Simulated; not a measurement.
## Simulated STM of Ir(110)-(2x1)-Ag surface alloy

Wanted: filled- and empty-state images of Ir(110)-(2x1)-Ag surface alloy.

Main program and level: unnamed code; plane-wave DFT, PBE-D3(BJ), built-in PAW, in the first sound run; inputs show where later runs differ.

## (1) Starting point

The cell holds 10 atoms: 9 Ir and 1 Ag. Cell: a = 3.840 Å, b = 5.431 Å, c = 22.795 Å, α = 90.0°, β = 90.0°, γ = 90.0°. Vacuum lies along c.

## (2) Relaxation

The structure is relaxed first, because levels and dipoles at a surface follow the positions of the outer atoms.

The input, input.yaml:

```yaml
crystal:
  lattice:
    - [3.84, 0.0, 0.0]
    - [0.0, 5.4305800795, 0.0]
    - [0.0, 0.0, 22.7945800795]
  atoms:
    - { symbol: Ir, position: [0.0, 0.0, 0.3728956607] }
    - { symbol: Ir, position: [0.0, 0.5, 0.3728956607] }
    - { symbol: Ir, position: [0.5, 0.25, 0.4324556533] }
    - { symbol: Ir, position: [0.5, 0.75, 0.4324556533] }
    - { symbol: Ir, position: [0.0, 0.0, 0.4920156459] }
    - { symbol: Ir, position: [0.0, 0.5, 0.4920156459] }
    - { symbol: Ir, position: [0.5, 0.25, 0.5515756384] }
    - { symbol: Ir, position: [0.5, 0.75, 0.5515756384] }
    - { symbol: Ir, position: [0.0, 0.0, 0.611135631] }
    - { symbol: Ag, position: [0.0, 0.5, 0.6271043393] }
kpoints:
  mp_grid: { grid: [7, 5, 1] }
hamiltonian:
  xc: pbe
  dispersion: d3bj
scf:
  occupations: { method: fermi_dirac, width: 0.1 }
  convergence: { dr2_threshold: 1.0e-08 }
efield:
  axis: 3
  dipole_correction: true
  ramp_position: 0.97
  ramp_width: 0.06
relax:
  f_tol: 0.015
  max_steps: 90
  constraints: [{ sites: [0, 1, 2, 3] }]
output:
  write_potential: true
  write_density: true
  volumetric_format: npy
```

Run with:

```sh
$ dft run input.yaml --threads 4 --pin off --max-ram 6144MiB --backend cpu --events-out ev --progress --plain --runs-dir out
```

Numbers of over 12 decimals in the logs are rounded to 6 here.

The log of the run:

```text
Engine: dft, aarch64-unknown-linux-gnu
Pseudopotentials: kind: paw
Pseudopotential: Ir, paw, valence charge 17, recommended cutoff 420 eV (normal), Ir.paw
Pseudopotential: Ag, paw, valence charge 19, recommended cutoff 420 eV (normal), Ag.paw
Functional definition: PBE
  parameter kappa = 0.804
  parameter beta = 0.066725
  exchange = pbe_x(kappa = kappa, mu = beta*pi^2/3)
  correlation = pbe_c(beta = beta)
Crystal: 10 atoms, lattice volume = 475.345 Å³
Basis set: ecut = 420 eV, 9271 PW (Γ), exchange–correlation on 54×80×320 points (8 copies of the dense FFT grid, shifted against one another)
Bands: 104, of which v1, the nominal top of the filled ones, is band 86 counted from 1 (85 counted from 0)
Symmetry: 4 space group operations
Space group: Pmm2 (ITA 25), of the structure as read, at distance tolerance 7.8e-5 Å
k-points: 12 of 35
Non-local potential: Ir, projectors of the file, l = 0: 3, l = 1: 2, l = 2: 2, l = 3: 1
Non-local potential: Ag, projectors of the file, l = 0: 3, l = 1: 2, l = 2: 2, l = 3: 1
PAW form: soft (Blöchl's): semilocal exchange-correlation on the pseudo side does not see the compensation charge
PAW one-centre angular grid: Ir, 590 points (default); XC on 64 Gauss nodes
PAW one-centre angular grid: Ag, 590 points (default); XC on 64 Gauss nodes
Initial density: superposition of atomic densities (neutral atoms: chi_scale 0, normalization atom), corrected by the library's trained network
Initial wavefunctions: pseudopotential atomic-orbital guess
Functional: x = pbe(κ = 0.804, μ = 0.219515), c = pbe(β = 0.066725)
SCF iter   1: F=—  HF=-115005.543456 eV  |F-HF|=—  |Δ(HF+E_count)|=         —  Δρ=7.63e-3  dr2=2.06e0  ethr=1.77e-3  p=0.064 e·Å  D=2.43e-2 V/Å  ΔV_dip=-0.55 eV  dr2_dipole=7.17e-1  V_vac-E_F(+/−)=4.37/4.93 eV  ⟨swp⟩=7.8  Hψ=5331  notcnv=0  defer=11
efield: sawtooth ramp at fractional position 0.9700 (set: `efield.ramp_position`, or a place that a band, a saddle search or an elastic batch's reference lends), width 0.0600; the density the first Hamiltonian is built on has a dipole p = 0.064 e·Å; the dipole correction subtracts the counter field D = 2.43e-2 V/Å, which shifts the + side's vacuum level by -0.55 eV against the − side's; the planar-averaged density in the ramp window peaks in size at 1.1e-5 e/Å³
preconditioner: auto → LDOS  [metal: Δε(μ)=0.006 eV  Ē_g=5.946 eV  σ=0.100 eV  W_gap=0.01  n_scr=104 (ndim 8)  ℏωp=16.3 eV  f_vac=0.614  D(μ)=14.92/eV (n_scr^D=118)  β→1.0]
SCF iter   2: F=—  HF=-115005.511739 eV  |F-HF|=—  |Δ(HF+E_count)|=   3.17e-2  Δρ=3.01e-3  dr2=4.31e-2  ethr=1.20e-3  p=0.037 e·Å  D=1.40e-2 V/Å  ΔV_dip=-0.32 eV  dr2_dipole=1.10e-3  V_vac-E_F(+/−)=4.66/4.98 eV  ⟨swp⟩=2.4  Hψ=1529  notcnv=0  defer=25
SCF iter   3: F=—  HF=-115005.507742 eV  |F-HF|=—  |Δ(HF+E_count)|=   4.00e-3  Δρ=1.43e-3  dr2=2.20e-2  ethr=2.51e-5  p=0.040 e·Å  D=1.54e-2 V/Å  ΔV_dip=-0.35 eV  dr2_dipole=3.42e-3  V_vac-E_F(+/−)=4.65/5.00 eV  ⟨swp⟩=3.5  Hψ=2820  notcnv=0  defer=25
SCF iter   4: F=—  HF=-115005.504692 eV  |F-HF|=—  |Δ(HF+E_count)|=   3.05e-3  Δρ=5.09e-4  dr2=3.08e-3  ethr=1.28e-5  p=0.038 e·Å  D=1.45e-2 V/Å  ΔV_dip=-0.33 eV  dr2_dipole=7.02e-4  V_vac-E_F(+/−)=4.68/5.01 eV  ⟨swp⟩=2.0  Hψ=1802  notcnv=0  defer=25
SCF iter   5: F=—  HF=-115005.504540 eV  |F-HF|=—  |Δ(HF+E_count)|=   1.52e-4  Δρ=1.41e-4  dr2=3.28e-4  ethr=1.79e-6  p=0.038 e·Å  D=1.43e-2 V/Å  ΔV_dip=-0.33 eV  dr2_dipole=3.47e-5  V_vac-E_F(+/−)=4.69/5.02 eV  ⟨swp⟩=2.2  Hψ=1907  notcnv=0  defer=25
SCF iter   6: F=—  HF=-115005.504527 eV  |F-HF|=—  |Δ(HF+E_count)|=   1.26e-5  Δρ=4.38e-5  dr2=1.77e-5  ethr=1.91e-7  p=0.037 e·Å  D=1.43e-2 V/Å  ΔV_dip=-0.33 eV  dr2_dipole=1.03e-7  V_vac-E_F(+/−)=4.70/5.03 eV  ⟨swp⟩=2.0  Hψ=1803  notcnv=0  defer=25
SCF iter   7: F=—  HF=-115005.504541 eV  |F-HF|=—  |Δ(HF+E_count)|=   1.36e-5  Δρ=2.19e-5  dr2=6.29e-6  ethr=1.03e-8  p=0.038 e·Å  D=1.43e-2 V/Å  ΔV_dip=-0.33 eV  dr2_dipole=1.38e-7  V_vac-E_F(+/−)=4.70/5.03 eV  ⟨swp⟩=3.0  Hψ=2135  notcnv=0  defer=25
SCF iter   8: F=—  HF=-115005.503822 eV  |F-HF|=—  |Δ(HF+E_count)|=   7.19e-4  Δρ=8.38e-6  dr2=1.15e-6  ethr=3.66e-9  p=0.038 e·Å  D=1.44e-2 V/Å  ΔV_dip=-0.33 eV  dr2_dipole=1.02e-7  V_vac-E_F(+/−)=4.70/5.03 eV  ⟨swp⟩=2.0  Hψ=1765  notcnv=0  defer=25
SCF iter   9: F=—  HF=-115005.503822 eV  |F-HF|=—  |Δ(HF+E_count)|=   3.04e-7  Δρ=3.18e-6  dr2=8.84e-8  ethr=6.70e-10  p=0.038 e·Å  D=1.44e-2 V/Å  ΔV_dip=-0.33 eV  dr2_dipole=1.86e-12  V_vac-E_F(+/−)=4.70/5.03 eV  ⟨swp⟩=2.1  Hψ=1641  notcnv=0  defer=25
SCF iter  10: F=—  HF=-115005.503822 eV  |F-HF|=—  |Δ(HF+E_count)|=   1.57e-7  Δρ=1.52e-6  dr2=4.25e-8  ethr=5.14e-11  p=0.038 e·Å  D=1.44e-2 V/Å  ΔV_dip=-0.33 eV  dr2_dipole=5.11e-9  V_vac-E_F(+/−)=4.70/5.03 eV  ⟨swp⟩=2.2  Hψ=1886  notcnv=0  defer=25
SCF iter  11: F=-115005.503822 eV  HF=-115005.503822 eV  |F-HF|=1.69e-8  |Δ(HF+E_count)|=   2.18e-8  Δρ=5.07e-7  dr2=2.41e-9  ethr=5.81e-12  p=0.038 e·Å  D=1.44e-2 V/Å  ΔV_dip=-0.33 eV  dr2_dipole=1.14e-10  V_vac-E_F(+/−)=4.70/5.03 eV  ⟨swp⟩=8.4  Hψ=8546  notcnv=0
SCF 1 converged in 11 iterations: F = -115005.503822 eV  dr2 = 2.41e-9
  greatest PAW one-centre occupation: 1.000 electrons in one spin orbital (limit 2), on the Ag atom at site 9 (counted from 0), in its partial waves of l = 0
relax step   1: F+E_penalty+E_count = -115005.50382216 eV  Δ(F+E_penalty+E_count) = +0.000e0 eV  max|allowed force component| = 1.655e0 eV/Å  Δτ_max = 0.0000 Å  (11 SCF iters, accepted)
Initial density: handed on by an earlier stage of this run
Initial wavefunctions: those handed on with the density
iter 1 solved again at ethr=1.94e-3 eV; its pass at ethr=3.10e-3 eV (dr2=3.34e0 eV) is discarded
SCF iter   1: F=—  HF=-115005.695363 eV  |F-HF|=—  |Δ(HF+E_count)|=         —  Δρ=1.13e-2  dr2=2.76e0  ethr=1.94e-3  p=0.038 e·Å  D=1.44e-2 V/Å  ΔV_dip=-0.33 eV  dr2_dipole=7.09e-1  V_vac-E_F(+/−)=4.67/4.99 eV  ⟨swp⟩=1.0  Hψ=4127  notcnv=0  defer=25
efield: sawtooth ramp at fractional position 0.9700 (set: `efield.ramp_position`, or a place that a band, a saddle search or an elastic batch's reference lends), width 0.0600; the density the first Hamiltonian is built on has a dipole p = 0.038 e·Å; the dipole correction subtracts the counter field D = 1.44e-2 V/Å, which shifts the + side's vacuum level by -0.33 eV against the − side's; the planar-averaged density in the ramp window peaks in size at 1.8e-6 e/Å³
preconditioner: auto → LDOS  [metal: Δε(μ)=0.036 eV  Ē_g=6.104 eV  σ=0.100 eV  W_gap=0.09  n_scr=104 (ndim 8)  ℏωp=16.3 eV  f_vac=0.619  D(μ)=14.57/eV (n_scr^D=114)  β→1.0]
[...]
SCF iter   7: F=—  HF=-115005.662521 eV  |F-HF|=—  |Δ(HF+E_count)|=   7.36e-4  Δρ=7.15e-6  dr2=5.04e-7  ethr=3.76e-9  p=0.035 e·Å  D=1.31e-2 V/Å  ΔV_dip=-0.30 eV  dr2_dipole=2.43e-8  V_vac-E_F(+/−)=4.65/4.95 eV  ⟨swp⟩=2.1  Hψ=1759  notcnv=0  defer=25
SCF iter   8: F=—  HF=-115005.662522 eV  |F-HF|=—  |Δ(HF+E_count)|=   3.80e-7  Δρ=2.04e-6  dr2=3.78e-8  ethr=2.93e-10  p=0.035 e·Å  D=1.31e-2 V/Å  ΔV_dip=-0.30 eV  dr2_dipole=3.73e-9  V_vac-E_F(+/−)=4.65/4.95 eV  ⟨swp⟩=2.2  Hψ=1864  notcnv=0  defer=25
SCF iter   9: F=-115005.662522 eV  HF=-115005.662522 eV  |F-HF|=3.58e-8  |Δ(HF+E_count)|=   1.77e-7  Δρ=6.83e-7  dr2=3.73e-9  ethr=5.81e-12  p=0.035 e·Å  D=1.31e-2 V/Å  ΔV_dip=-0.30 eV  dr2_dipole=4.70e-10  V_vac-E_F(+/−)=4.65/4.95 eV  ⟨swp⟩=10.1  Hψ=8901  notcnv=0
SCF 3 converged in 9 iterations: F = -115005.662522 eV  dr2 = 3.73e-9
relax step   3: F+E_penalty+E_count = -115005.66252192 eV  Δ(F+E_penalty+E_count) = -6.725e-2 eV  max|allowed force component| = 2.483e-1 eV/Å  Δτ_max = 0.0647 Å  (9 SCF iters, accepted)
[...]
relax step   4: F+E_penalty+E_count = -115005.66667982 eV  Δ(F+E_penalty+E_count) = -4.158e-3 eV  max|allowed force component| = 6.415e-2 eV/Å  Δτ_max = 0.0156 Å  (8 SCF iters, accepted)
SCF iter   1: F=—  HF=-115005.668117 eV  |F-HF|=—  |Δ(HF+E_count)|=         —  Δρ=4.62e-4  dr2=1.02e-3  ethr=2.37e-5  p=0.031 e·Å  D=1.19e-2 V/Å  ΔV_dip=-0.27 eV  dr2_dipole=8.71e-6  V_vac-E_F(+/−)=4.66/4.93 eV  ⟨swp⟩=2.1  Hψ=2261  notcnv=0  defer=25
efield: sawtooth ramp at fractional position 0.9700 (set: `efield.ramp_position`, or a place that a band, a saddle search or an elastic batch's reference lends), width 0.0600; the density the first Hamiltonian is built on has a dipole p = 0.031 e·Å; the dipole correction subtracts the counter field D = 1.19e-2 V/Å, which shifts the + side's vacuum level by -0.27 eV against the − side's; the planar-averaged density in the ramp window peaks in size at 2.6e-6 e/Å³
preconditioner: auto → LDOS  [metal: Δε(μ)=0.017 eV  Ē_g=6.086 eV  σ=0.100 eV  W_gap=0.04  n_scr=104 (ndim 8)  ℏωp=16.3 eV  f_vac=0.619  D(μ)=14.34/eV (n_scr^D=114)  β→1.0]
SCF iter   2: F=—  HF=-115005.668018 eV  |F-HF|=—  |Δ(HF+E_count)|=   9.90e-5  Δρ=2.11e-4  dr2=4.20e-4  ethr=5.95e-7  p=0.030 e·Å  D=1.13e-2 V/Å  ΔV_dip=-0.26 eV  dr2_dipole=5.79e-7  V_vac-E_F(+/−)=4.67/4.92 eV  ⟨swp⟩=2.0  Hψ=2060  notcnv=0  defer=25
SCF iter   3: F=—  HF=-115005.667961 eV  |F-HF|=—  |Δ(HF+E_count)|=   5.65e-5  Δρ=9.13e-5  dr2=8.75e-5  ethr=2.44e-7  p=0.030 e·Å  D=1.15e-2 V/Å  ΔV_dip=-0.26 eV  dr2_dipole=3.41e-7  V_vac-E_F(+/−)=4.66/4.93 eV  ⟨swp⟩=2.0  Hψ=1802  notcnv=0  defer=25
SCF iter   4: F=—  HF=-115005.667969 eV  |F-HF|=—  |Δ(HF+E_count)|=   8.36e-6  Δρ=3.65e-5  dr2=8.04e-6  ethr=5.09e-8  p=0.030 e·Å  D=1.14e-2 V/Å  ΔV_dip=-0.26 eV  dr2_dipole=5.94e-8  V_vac-E_F(+/−)=4.67/4.92 eV  ⟨swp⟩=2.0  Hψ=1808  notcnv=0  defer=25
SCF iter   5: F=—  HF=-115005.667253 eV  |F-HF|=—  |Δ(HF+E_count)|=   7.16e-4  Δρ=1.12e-5  dr2=1.30e-6  ethr=4.67e-9  p=0.030 e·Å  D=1.13e-2 V/Å  ΔV_dip=-0.26 eV  dr2_dipole=8.50e-9  V_vac-E_F(+/−)=4.67/4.92 eV  ⟨swp⟩=2.0  Hψ=1765  notcnv=0  defer=25
SCF iter   6: F=—  HF=-115005.667254 eV  |F-HF|=—  |Δ(HF+E_count)|=   7.96e-7  Δρ=2.95e-6  dr2=7.87e-8  ethr=7.53e-10  p=0.030 e·Å  D=1.12e-2 V/Å  ΔV_dip=-0.26 eV  dr2_dipole=6.31e-10  V_vac-E_F(+/−)=4.67/4.92 eV  ⟨swp⟩=2.0  Hψ=1785  notcnv=0  defer=25
SCF iter   7: F=—  HF=-115005.667254 eV  |F-HF|=—  |Δ(HF+E_count)|=   1.16e-7  Δρ=1.01e-6  dr2=1.20e-8  ethr=4.58e-11  p=0.030 e·Å  D=1.12e-2 V/Å  ΔV_dip=-0.26 eV  dr2_dipole=1.16e-10  V_vac-E_F(+/−)=4.67/4.92 eV  ⟨swp⟩=2.0  Hψ=1845  notcnv=0  defer=25
SCF iter   8: F=-115005.667254 eV  HF=-115005.667254 eV  |F-HF|=1.06e-8  |Δ(HF+E_count)|=   9.58e-9  Δρ=4.34e-7  dr2=1.87e-9  ethr=5.81e-12  p=0.029 e·Å  D=1.12e-2 V/Å  ΔV_dip=-0.26 eV  dr2_dipole=9.21e-11  V_vac-E_F(+/−)=4.67/4.92 eV  ⟨swp⟩=9.2  Hψ=8272  notcnv=0
SCF 5 converged in 8 iterations: F = -115005.667254 eV  dr2 = 1.87e-9
relax step   5: F+E_penalty+E_count = -115005.66725429 eV  Δ(F+E_penalty+E_count) = -5.745e-4 eV  max|allowed force component| = 6.934e-3 eV/Å  Δτ_max = 0.0067 Å  (8 SCF iters, accepted)
NSCF: frozen V_eff on 12 k-points
the band table was solved once a step of the walk had ended and its energy, with any forces and stress, was formed, with the checks that follow a solve (6722 applications of the Hamiltonian). They found nothing against the state; the energy, forces and stress were not computed again (output.eigenvalues in the input reference)
SCF converged after 8 iterations
Free energy (F): -115005.667254 eV
Harris-Foulkes:  -115005.667254 eV  (|F-HF|=1.06e-8)
Internal energy: -115005.198473 eV  (E = F + TS)
E sigma→0 (E₀):  -115005.432864 eV
Entropy (-TS):   -0.468781 eV (-46.878 meV/atom)
Fermi energy:    4.133785 eV
Dipole field:    D = 0.011236 V/Å  (p = 0.029517 e·Å, saw-weighted, corrected)
Work function:   Φ+ = 4.6670 eV   Φ− = 4.9231 eV
Levels:          The Fermi level and band energies are counted from a zero that moves with the ramp; work functions are not
--- Per-component energies (eV) ---
  E_band       = -4450.943262
  E_kinetic    = 6121.219318
  E_local      = -251151.061145  (includes V_loc(G=0)·N_el)
  E_nonlocal   = 740.034545
  E_hartree    = 122629.494390
  E_xc         = -2585.451313
  E_vxc        = -2920.287361  (∫ρ·V_xc dr)
  E_paw        = -86913.791989  (= ΣΔE_a)
  E_vpaw       = -2500.131805  (= ΣTr[D̂ρ^β])
  E_aug_tail   = 0.000835  (compensation charges beyond the density's cutoff)
  E_efield     = 0.000166  (sawtooth field / dipole correction)
  E_vefield    = 0.293676  (∫n·V_field dr)
  E_ewald      = 96159.105885
  E_disp       = -4.749166  (pairwise vdW)
  E_smearing   = -0.468781  (= −TS)
  E_closure    = -0.000000  (closes the sum)
  Σ components = -115005.667254   (vs F -115005.667254, Δ=0.00e0)
--- Forces (eV/Å), atoms counted from 1 ---
  atom   1  Ir     0.00000000     0.00000000     1.28707945
  atom   2  Ir     0.00000000     0.00000000     1.04439996
  atom   3  Ir     0.00000000     0.12740598    -1.15930226
  atom   4  Ir     0.00000000    -0.12740598    -1.15930226
  atom   5  Ir     0.00000000     0.00000000    -0.00693408
  atom   6  Ir     0.00000000     0.00000000    -0.00654517
  atom   7  Ir     0.00000000    -0.00255049    -0.00373698
  atom   8  Ir     0.00000000     0.00255049    -0.00373698
  atom   9  Ir     0.00000000     0.00000000     0.00410544
  atom  10  Ag     0.00000000     0.00000000     0.00393891
  max |Σ_I F_I| component: 3.40e-5 eV/Å
--- Band table (eV; the first three rows and the last of 12) ---
  k-point 0: bands = [... 82 lower, 4.0228, 4.0427, 4.3141, 4.4261, 4.5189, 4.7081, 4.7113, 4.9423, ... 14 higher]
  k-point 1: bands = [... 82 lower, 3.8125, 3.9206, 4.2077, 4.3344, 4.4069, 4.4961, 4.6701, 4.8436, ... 14 higher]
  k-point 2: bands = [... 82 lower, 3.6779, 3.6886, 3.7736, 3.9104, 4.0592, 4.1845, 4.3427, 4.5195, ... 14 higher]
  k-point 11: bands = [... 82 lower, 3.1340, 3.3247, 3.5902, 3.7631, 4.0050, 4.1017, 4.2029, 4.2445, ... 14 higher]
--- Relaxed structure (5 steps of the walk, 5 accepted, 0 SCFs on fresh bases) ---
  F+E_penalty+E_count = -115005.66725429 eV   max|allowed force component| = 6.934e-3 eV/Å
  atoms:
    - { symbol: Ir, position: [0.0, 0.0, 0.3728956607] }
    - { symbol: Ir, position: [0.0, 0.5, 0.3728956607] }
    - { symbol: Ir, position: [0.5, 0.25, 0.4324556533] }
    - { symbol: Ir, position: [0.5, 0.750000, 0.4324556533] }
    - { symbol: Ir, position: [0.0, 0.0, 0.490368] }
    - { symbol: Ir, position: [0.0, 0.5, 0.488924] }
    - { symbol: Ir, position: [0.5, 0.248924, 0.551502] }
    - { symbol: Ir, position: [0.5, 0.751076, 0.551502] }
    - { symbol: Ir, position: [0.0, 0.0, 0.604662] }
    - { symbol: Ag, position: [0.0, 0.5, 0.620761] }
```

Run time: 98 s. Hardware: 4 threads of Arm Neoverse V1, shared host; peak memory 1.4 GiB; 6.2 min of CPU time.

Relaxation path:

| step | energy less that of the first step (eV) | largest force component (eV/Å) |
| --- | --- | --- |
| 1 | 0.0000 | 1.6553 |
| 2 | -0.0915 | 1.3824 |
| 3 | -0.1587 | 0.2483 |
| 4 | -0.1629 | 0.0641 |
| 5 | -0.1634 | 0.0069 |

Forces are held to the 4 operations that the run works with; a distortion that breaks them can't arise in this run.

The atoms that moved most (Å):

| atom | dx | dy | dz | length |
| --- | --- | --- | --- | --- |
| Ir9 | 0.000 | 0.000 | -0.148 | 0.148 |
| Ag10 | 0.000 | 0.000 | -0.145 | 0.145 |
| Ir6 | 0.000 | 0.000 | -0.070 | 0.070 |
| Ir5 | 0.000 | 0.000 | -0.038 | 0.038 |
| Ir8 | 0.000 | 0.006 | -0.002 | 0.006 |
| Ir7 | 0.000 | -0.006 | -0.002 | 0.006 |

This step gave:

* energy at zero smearing: -115005.4329 eV
* work function, upper face: 4.667 eV
* work function, lower face: 4.923 eV
* dipole along the normal: 0.02952 e·Å
* step between the vacuum levels: -0.2561 eV

The relaxation took 5 steps and lowered the energy by 0.16 eV; the largest force on the free atoms ends at 0.0069 eV/Å.

The work function of the upper face is 4.67 eV.

(Continued in part 2 of 3.)

[Logs are printed without paths, hosts, clocks, repeated set-up lines and the standing remarks that a program may print on its own settings, such as how far it seeks lower states.]

[Hosts, paths, dates, database ids (printed as entryN), source tags and the programs' standing remarks are cut or masked in the printed files.]
